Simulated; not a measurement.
# HfS2/SnS2: band offsets and transmission through a thin layer, part 5 of 5

Wanted: offsets, T(E) and decay with thickness for HfS2/SnS2. The lead is HfS2 1T layers and the layer set into it SnS2 1T layers, on a common net of side 3.68 Å (+1.4 % and +0.0 % against typed lattice constants near PBE's). Layer spacings come from each crystal relaxed along the normal on that net, and the joins take the mean spacing. The first steps treat the bulk crystals alone.

PBE+D3(BJ) DFT, plane waves, PAW files (the session's first sound run).

So far. Step 11 (T(E) with relaxed joins, stack HfS2 12 / SnS2 6 …): At the listed wavevectors the lead's channels close after -0.42 eV and open again at +0.60 eV (grid energies). At +0.80 eV, 0.2 eV over the upper of these grid energies, the mean transmission is 0, and at -0.62 eV it is 0.31. In the worse lead the potential repeats within 5.4 meV, which the program lets pass. Step 12 (Band offsets on the relaxed joins): The valence offset is -0.31 eV.

**13. The same cell, other settings**

This step: PBE DFT, plane waves, PAW files; ballistic transmission by layer matching, the first crystal as both leads; changed: output.transmission.e_range = [-5, 2], output.transmission.de = 0.1.

System of this step: HfS2 (12) / SnS2 (3). The cell holds 15 atoms: 10 S, 4 Hf and 1 Sn. Cell: a = 3.680 Å, b = 3.680 Å, c = 28.686 Å, α = 90.0°, β = 90.0°, γ = 120.0°. Regions: 0: HfS2, 12 atoms (8 S and 4 Hf); 1: SnS2, 3 atoms (2 S and 1 Sn). The structure's axis is c.

This run repeats an earlier one, its twin (the barrier run, HfS2 12 / SnS2 3), with two settings changed (output.transmission.e_range, output.transmission.de; files written aside). It is meant to test what the energy window and step decide. Where the input is shown as a difference, that is against the step before, not the twin.

File input.yaml:

```yaml
crystal:
  lattice:
    - [3.68, 0.0, 0.0]
    - [-1.84, 3.1869734859, 0.0]
    - [0.0, 0.0, 28.6859425523]
  atoms:
    - { symbol: S, position: [0.3333333333, 0.6666666667, 0.0] }
    - { symbol: Hf, position: [0.0, 0.0, 0.0495679525] }
    - { symbol: S, position: [0.6666666667, 0.3333333333, 0.0991359051] }
    - { symbol: S, position: [0.3333333333, 0.6666666667, 0.1995235663] }
    - { symbol: Hf, position: [0.0, 0.0, 0.2490915188] }
    - { symbol: S, position: [0.6666666667, 0.3333333333, 0.2986594713] }
    - { symbol: S, position: [0.3333333333, 0.6666666667, 0.3990471325] }
    - { symbol: Hf, position: [0.0, 0.0, 0.448615085] }
    - { symbol: S, position: [0.6666666667, 0.3333333333, 0.4981830376] }
    - { symbol: S, position: [0.3333333333, 0.6666666667, 0.5985706988] }
    - { symbol: Hf, position: [0.0, 0.0, 0.6481386513] }
    - { symbol: S, position: [0.6666666667, 0.3333333333, 0.6977066038] }
    - { symbol: S, position: [0.3333333333, 0.6666666667, 0.7974514789] }
    - { symbol: Sn, position: [0.0, 0.0, 0.8488533019] }
    - { symbol: S, position: [0.6666666667, 0.3333333333, 0.9002551249] }
kpoints:
  mp_grid: { grid: [8, 8, 1] }
scf:
  occupations: { method: fermi_dirac, width: 0.02585 }
  max_iter: 120
hamiltonian:
  xc: pbe
output:
  eigenvalues: true
  transmission:
    leads: [[4, 7]]
    kpoints: [[0.0, 0.0], [0.0, 0.5]]
    e_range: [-5, 2]
    de: 0.1
  write_potential: true
  write_density: true
  volumetric_format: npy
```

Command:

```bash
dft run input.yaml --threads 4 --pin off --max-ram 10240MiB --backend cpu --events-out ev --progress --plain --runs-dir out
```

Numbers of over 12 decimals in the logs are rounded to 6 here.

What it wrote:

```text
[...]
Crystal: 15 atoms, lattice volume = 336.431 Å³
Basis set: ecut = 420 eV, 6587 PW (Γ)
Bands: 107, of which v1, the nominal top of the filled ones, is band 89 counted from 1 (88 counted from 0)
Symmetry: 12 space group operations
[...]
k-points: 10 of 64
[...]
SCF iter   1: F=—  HF=-77950.013028 eV  |F-HF|=—  |Δ(HF+E_count)|=         —  Δρ=1.50e-3  dr2=7.83e-3  ethr=1.77e-3  ⟨swp⟩=6.3  Hψ=3881  notcnv=0  defer=4
[...]
SCF iter   8: F=-77950.011970 eV  HF=-77950.011970 eV  |F-HF|=1.68e-8  |Δ(HF+E_count)|=   1.40e-7  Δρ=2.70e-6  dr2=3.99e-8  ethr=5.62e-11  ⟨swp⟩=7.6  Hψ=3842  notcnv=0
SCF 1 converged in 8 iterations: F = -77950.011970 eV  dr2 = 3.99e-8
[...]
transmission: 8 of 80 steps passed
transmission: 16 of 80 steps passed
[...]
transmission: 80 of 80 steps passed
SCF converged after 8 iterations
Free energy (F): -77950.011970 eV
[...]
Internal energy: -77950.011970 eV  (E = F + TS)
E sigma→0 (E₀):  -77950.011970 eV
Fermi energy:    9.183048 eV
[...]
--- Band table (eV; the first three rows and the last of 10) ---
  k-point 0: bands = [... 85 lower, 8.3999, 8.4376, 8.4376, 8.7495, 10.4658, 10.4658, 10.4813, 10.4813, ... 14 higher]
  k-point 1: bands = [... 85 lower, 8.1520, 8.2249, 8.3526, 8.6982, 10.4509, 10.4735, 10.5052, 10.5270, ... 14 higher]
  k-point 2: bands = [... 85 lower, 7.9569, 8.0647, 8.2088, 8.3153, 10.1527, 10.1739, 10.1932, 10.2160, ... 14 higher]
  k-point 9: bands = [... 85 lower, 7.0179, 7.0921, 7.6065, 7.6966, 10.7165, 10.9913, 10.9915, 11.0063, ... 14 higher]
--- Transmission ---
  basis      : 109 plane waves across, 40 finite elements along
  points     : 2, as listed
[...]
channels       : 0.000000e0 a spin
[...]
slowest decay  : 0.1454 /Å at (0.0000, 0.0000)
  junction   : crystal 0 to crystal 0, 10.01 to 32.97 Å
    transmission   : 0.000000e0 a spin
[...]
```

Wall time 8.9 s (4 threads of Intel Xeon Platinum 8488C (Sapphire Rapids), shared host); peak memory 1.2 GiB; 34 s of CPU time.

Numbers from this step:

| Quantity | Value |
| --- | --- |
| free energy | -77950.0120 eV |
| Fermi energy | 9.183 eV |

One spin. Table of transmission, mean over the listed wavevectors by energy, zero at the Fermi level:

energy (eV), transmission, mean over the listed wavevectors and a bar:
```
    -5.00      0.132 ####
    -4.80      0.172 #####
    -4.60      0.188 ######
    -4.40      0.178 ######
    -4.20      0.129 ####
    -4.10      0.077 ##
    -3.90      0.033 #
    -3.70      0.062 ##
    -3.50      0.061 ##
    -3.30      0.000 
    -3.10      0.198 ######
    -3.00      0.476 ###############
    -2.90      0.397 #############
    -2.70      0.000 
    -2.50      0.132 ####
    -2.40      0.227 #######
    -2.20      0.748 ########################
    -2.00      0.888 ############################
    -1.90      0.944 ##############################
    -1.80      0.937 ##############################
    -1.60      0.907 #############################
    -1.40      0.898 #############################
    -1.20      0.490 ################
    -1.00      0.485 ###############
    -0.80      0.503 ################
    -0.60      0.435 ##############
    -0.50      0.377 ############
    -0.30      0.000 
    -0.10      0.000 
     0.00      0.000 
     0.10      0.000 
     0.30      0.000 
     0.50      0.000 
     0.60      0.368 ############
     0.70      0.000 
     0.90      0.000 
     1.10      0.000 
     1.20      0.000 
     1.40      0.000 
     1.60      0.000 
     1.80      0.000 
     2.00      0.000
```

The mean transmission between -1.98 and +1.98 eV (each run's own grid, so a coarse step samples sharp features differently) is 0.268 against 0.265 in the twin: no change within 1 %.

**14. A repeat with changed settings**

This step: PBE DFT, plane waves, PAW files; ballistic transmission by layer matching, the first crystal as both leads; changed: output.transmission.bias = [0.5].

This run repeats an earlier one, its twin (the barrier run, HfS2 12 / SnS2 3), with one setting changed (output.transmission.bias; files written aside). The setting was drawn as a possible misstep, on purpose. Where the input is shown as a difference, that is against the step before, not the twin.

Changes to input.yaml since step 13:

```diff
@@ -33,4 +33,5 @@
     kpoints: [[0.0, 0.0], [0.0, 0.5]]
-    e_range: [-5, 2]
-    de: 0.1
+    e_range: [-1.98, 2.52]
+    de: 0.06
+    bias: [0.5]
   write_potential: true
```

What it wrote:

```text
Error: YAML parse error: error: line 36 column 5: unknown field `bias`, expected one of leads, temperature, e_range, de, kmesh, mesh_tolerance, kpoints, reduced_basis
  --> <input>:36:5
   |
34 |     e_range: [-1.98, 2.52]
35 |     de: 0.06
36 |     bias: [0.5]
   |     ^ unknown field `bias`, expected one of leads, temperature, e_range, de, kmesh, mesh_tolerance, kpoints, reduced_basis
37 |   write_potential: true
38 |   write_density: true
   |
```

It took 0.02 s on 4 threads; peak memory 0.031 GiB.

The program refused the input before any cycle.

The program's message: “Error: YAML parse error: error: line 36 column 5: unknown field `bias`, expected one of leads, temperature, e_range, de, kmesh, mesh_tolerance, kpoints, reduced_basis”

The change that led to it: output.transmission.bias = [0.5].

**15. Summary of results**

```json
{
  "valence-band offset (barrier less lead)": "-0.313 eV",
  "conduction-band offset (barrier less lead)": "-0.0877 eV",
  "valence-band offset, relaxed joins": "-0.313 eV",
  "conduction-band offset, relaxed joins": "-0.0877 eV"
}
```

On joins as laid the valence offset is -0.31 eV and the conduction offset -0.09 eV. The gaps are staggered (type II): the layer blocks holes and collects electrons. The offsets join the lowest edges, whatever their valley, so carriers of one wavevector can meet a higher barrier. On relaxed joins the offsets are -0.31 and -0.09 eV, of the same type. A semilocal functional narrows gaps, and that error enters the offsets. The transmission is the mean over the listed wavevectors alone, without spin-orbit coupling.

[Logs are printed without paths, hosts, clocks, repeated set-up lines and the standing remarks that a program may print on its own settings, such as how far it seeks lower states.]

[Hosts, paths, dates, database ids (printed as entryN), source tags and the programs' standing remarks are cut or masked in the printed files.]
